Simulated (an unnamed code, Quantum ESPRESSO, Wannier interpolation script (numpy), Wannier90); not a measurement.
# free-standing square Ru monolayer, spacing 2.74 A: intrinsic Hall effects, part 2 of 3

Wanted: a Wannier model of free-standing square Ru monolayer, spacing 2.74 A with spin–orbit coupling, checked against the run, and its Hall response.

Quantum ESPRESSO and Wannier90; PBEsol, plane waves, spinors with spin–orbit coupling; Wannier interpolation.

So far. Step 2 (SCF on spinors): The run ends ferromagnetic, in the typed pattern.

### Step 7. Check of the interpolation

Level of this step: PBEsol plane-wave DFT on spinors with spin-orbit coupling, PseudoDojo norm-conserving fully relativistic potentials; Wannier interpolation (Wannier90).

Before any sum the model is held against the path.

The input, w.win:

```
(the same file with)
geninterp = true
```

Started as:

```console
$ OMP_NUM_THREADS=1 postw90.x w > geninterp.out
```

What it wrote:

```text
[excerpt: banners, tables of k-points and intermediate centres left out]
                                    SYSTEM
                                    ------
                              Lattice Vectors (Ang)
                    a_1     2.740000   0.000000   0.000000
                    a_2     0.000000   2.740000   0.000000
                    a_3     0.000000   0.000000  14.000000
                   Unit Cell Volume:     105.10640  (Ang^3)
                        Reciprocal-Space Vectors (Ang^-1)
                    b_1     2.293133   0.000000   0.000000
                    b_2     0.000000   2.293133   0.000000
                    b_3     0.000000   0.000000   0.448799
 *----------------------------------------------------------------------------*
 |   Site       Fractional Coordinate          Cartesian Coordinate (Ang)     |
 +----------------------------------------------------------------------------+
 | ru   1   0.00000   0.00000   0.50000   |    0.00000   0.00000   7.00000    |
 *----------------------------------------------------------------------------*
 *-------------------------------- POSTW90 -----------------------------------*
 |  Number of Wannier Functions               :                18             |
 |  Number of electrons per state             :                 1             |
 |  Scissor shift applied to conduction bands :             0.000             |
 |  Number of valence bands                   :       not defined             |
 |  Fermi energy (eV)                         :             0.000             |
 |  Output verbosity (1=low, 5=high)          :                 1             |
 |  Timing Level (1=low, 5=high)              :                 1             |
 |  Optimisation (0=memory, 3=speed)          :                 3             |
[... cut ...]
 *----------------------------------------------------------------------------*
 *----------------------------------------------------------------------------*
 *------------------------Generic Band Interpolation--------------------------*
 |  Compute Properties at given k-points      :                 T             |
 |  Calculate band gradients                  :                 F             |
 |  Write data into a single file             :                 T             |
 *----------------------------------------------------------------------------*
 *---------------------------------- K-MESH ----------------------------------*
 +----------------------------------------------------------------------------+
 |                    Distance to Nearest-Neighbour Shells                    |
 |                    ------------------------------------                    |
 |          Shell             Distance (Ang^-1)          Multiplicity         |
 |          -----             -----------------          ------------         |
 +----------------------------------------------------------------------------+
 | The b-vectors are chosen automatically                                     |
 | The following shells are used:                       1,  2                 |
 +----------------------------------------------------------------------------+
 |                        Shell   # Nearest-Neighbours                        |
 |                        -----   --------------------                        |
 |                          1               2                                 |
 |                          2               4                                 |
 +----------------------------------------------------------------------------+
 | Completeness relation is fully satisfied [Eq. (B1), PRB 56, 12847 (1997)]  |
 +----------------------------------------------------------------------------+
 |                  b_k Vectors (Ang^-1) and Weights (Ang^2)                  |
 |                  ----------------------------------------                  |
 |            No.         b_k(x)      b_k(y)      b_k(z)        w_b           |
 |            ---        --------------------------------     --------        |
 +----------------------------------------------------------------------------+
 |                           b_k Directions (Ang^-1)                          |
 |                           -----------------------                          |
 |            No.           x           y           z                         |
 |            ---        --------------------------------                     |
 +----------------------------------------------------------------------------+
 Reading restart information from file w.chk :
 written on   at 23:16:12 ... done
 *---------------------------------------------------------------------------*
 |                      Generic Band Interpolation routines                  |
 *---------------------------------------------------------------------------*
 |                                All done.                                  |
 *---------------------------------------------------------------------------*
 All done: postw90 exiting
```

Wannier model against the run's bands. The electronic bands at the labelled points (eV, zero at the Fermi level; # counts the bands kept):

| point | #5 | #6 | #7 | #8 | #9 | #10 | #11 | #12 |
| --- | --- | --- | --- | --- | --- | --- | --- | --- |
| Γ | -2.15 | -0.63 | -0.25 | -0.22 | 0.65 | 1.15 | 1.18 | 1.35 |
| halfway | -1.64 | -1.44 | -0.64 | -0.23 | -0.17 | 0.09 | 1.13 | 1.39 |
| X | -1.12 | -0.90 | -0.08 | 0.34 | 0.74 | 1.52 | 2.25 | 2.48 |
| halfway | -1.31 | -1.30 | -0.51 | -0.29 | 0.14 | 1.06 | 4.70 | 5.14 |
| M | -0.99 | -0.81 | -0.71 | 1.25 | 2.15 | 3.12 | 7.01 | 7.46 |
| halfway | -1.51 | -1.31 | -0.86 | -0.59 | 0.06 | 0.14 | 0.27 | 1.04 |
| Γ | -2.15 | -0.63 | -0.25 | -0.22 | 0.65 | 1.15 | 1.18 | 1.35 |

The same for DFT:

```csv
point,#5,#6,#7,#8,#9,#10,#11,#12
Γ,-2.15,-0.63,-0.25,-0.22,0.65,1.15,1.18,1.35
X,-1.11,-0.90,-0.08,0.35,0.75,1.52,1.87,2.08
M,-0.99,-0.81,-0.71,1.26,2.15,3.12,6.50,6.92
Γ,-2.15,-0.63,-0.25,-0.22,0.65,1.15,1.18,1.35
```

Numbers from this step:

```yaml
miss_along_the_path_near_the_fermi_energy_r_m_s: 0.0263 eV
miss_along_the_path_near_the_fermi_energy_largest: 0.1497 eV
```

### Step 8. Hall conductivity by postw90

postw90 sums the same curvature point by point at zero temperature, here on a coarse mesh as a check of size and sign.

The input, w.win:

```
(the same file with)
berry = true
berry_task = ahc
berry_kmesh = 55 55 1
berry_curv_adpt_kmesh = 3
berry_curv_adpt_kmesh_thresh = 200
fermi_energy_min = -2.2327
fermi_energy_max = -0.2327
fermi_energy_step = 0.1
```

Started as:

```console
$ OMP_NUM_THREADS=1 mpirun -n 2 postw90.x w > ahc.out
```

What it wrote:

```text
[excerpt: banners, tables of k-points and intermediate centres left out]
                                    SYSTEM
                                    ------
                              Lattice Vectors (Ang)
                    a_1     2.740000   0.000000   0.000000
                    a_2     0.000000   2.740000   0.000000
                    a_3     0.000000   0.000000  14.000000
                   Unit Cell Volume:     105.10640  (Ang^3)
                        Reciprocal-Space Vectors (Ang^-1)
                    b_1     2.293133   0.000000   0.000000
                    b_2     0.000000   2.293133   0.000000
                    b_3     0.000000   0.000000   0.448799
 *----------------------------------------------------------------------------*
 |   Site       Fractional Coordinate          Cartesian Coordinate (Ang)     |
 +----------------------------------------------------------------------------+
 | ru   1   0.00000   0.00000   0.50000   |    0.00000   0.00000   7.00000    |
 *----------------------------------------------------------------------------*
 *-------------------------------- POSTW90 -----------------------------------*
 |  Number of Wannier Functions               :                18             |
 |  Number of electrons per state             :                 1             |
 |  Scissor shift applied to conduction bands :             0.000             |
 |  Number of valence bands                   :       not defined             |
 |  Fermi energy     :      21 steps from   -2.233 to   -0.233 eV             |
 |  Output verbosity (1=low, 5=high)          :                 1             |
 |  Timing Level (1=low, 5=high)              :                 1             |
 |  Optimisation (0=memory, 3=speed)          :                 3             |
[... cut ...]
 ==========     0.0000    -0.0000  -178.3987
 Fermi energy (ev):   -1.2327
  Points triggering refinement:    0( 0.00%)
 AHC (S/cm)       x          y          z
 ==========    -0.0000     0.0000   -17.6118
 Fermi energy (ev):   -1.1327
  Points triggering refinement:    0( 0.00%)
 AHC (S/cm)       x          y          z
 ==========    -0.0000     0.0000     1.2070
 Fermi energy (ev):   -1.0327
  Points triggering refinement:    0( 0.00%)
 AHC (S/cm)       x          y          z
 ==========    -0.0000     0.0000    15.0547
 Fermi energy (ev):   -0.9327
  Points triggering refinement:    0( 0.00%)
 AHC (S/cm)       x          y          z
 ==========    -0.0000    -0.0000    71.4313
 Fermi energy (ev):   -0.8327
  Points triggering refinement:    4( 0.13%)
 AHC (S/cm)       x          y          z
 ==========    -0.0000     0.0000    81.7814
 Fermi energy (ev):   -0.7327
  Points triggering refinement:    4( 0.13%)
 AHC (S/cm)       x          y          z
 ==========    -0.0000    -0.0000   239.5409
 Fermi energy (ev):   -0.6327
  Points triggering refinement:    4( 0.13%)
 AHC (S/cm)       x          y          z
 ==========    -0.0000    -0.0000   373.7524
 Fermi energy (ev):   -0.5327
  Points triggering refinement:    4( 0.13%)
 AHC (S/cm)       x          y          z
 ==========    -0.0000     0.0000   113.9401
 Fermi energy (ev):   -0.4327
  Points triggering refinement:    4( 0.13%)
 AHC (S/cm)       x          y          z
 ==========     0.0000    -0.0000   -87.8763
 Fermi energy (ev):   -0.3327
  Points triggering refinement:    0( 0.00%)
 AHC (S/cm)       x          y          z
 ==========     0.0000    -0.0000    10.8658
 Fermi energy (ev):   -0.2327
  Points triggering refinement:    0( 0.00%)
 AHC (S/cm)       x          y          z
 ==========    -0.0000     0.0000    54.1089
 All done: postw90 exiting
```

T = 0 K, mesh [55, 55, 1]. Anomalous Hall conductivity, xy against shift of the Fermi energy, zero at the Fermi energy typed for the model:

```
shift of the Fermi energy (eV)  anomalous Hall conductivity, xy (e²/h)
                        -1.000                                  -0.328
                        -0.900                                   0.257
                        -0.800                                   -1.38
                        -0.700                                   -1.77
                        -0.600                                   -2.67
                        -0.500                                   -2.38
                        -0.400                                   -1.75
                        -0.300                                   -1.69
                        -0.200                                  -0.686
                        -0.100                                  -0.645
                         0.000                                  -0.064
                         0.100                                   0.004
                         0.200                                   0.055
                         0.300                                   0.258
                         0.400                                   0.296
                         0.500                                   0.866
                         0.600                                    1.35
                         0.700                                   0.412
                         0.800                                  -0.318
                         0.900                                   0.039
                         1.000                                   0.196
```

The scan is centred on the Fermi energy typed for the model. At zero temperature and on this coarse mesh it is a rough check: at zero shift it gives -0.064 against -0.248 from the script's dense sum, whose Fermi energy is moved by -58 meV.

[end of part 2 of 3]

[Logs and program files are shortened in this print: banners, set-up blocks, solver, clock and traceback lines can be left out without a mark of their own.]

[Logs are printed without paths, hosts, clocks, repeated set-up lines and the standing remarks that a program may print on its own settings, such as how far it seeks lower states.]

[Hosts, paths, dates, database ids (printed as entryN), source tags and the programs' standing remarks are cut or masked in the printed files.]

[Where a cell is said to come from a database of computed structures, the database is the Materials Project.]

[Lattice constants of own cells that a recipe calls measured were typed without a cited source.]

[This study's Quantum ESPRESSO runs used version 7.5.]
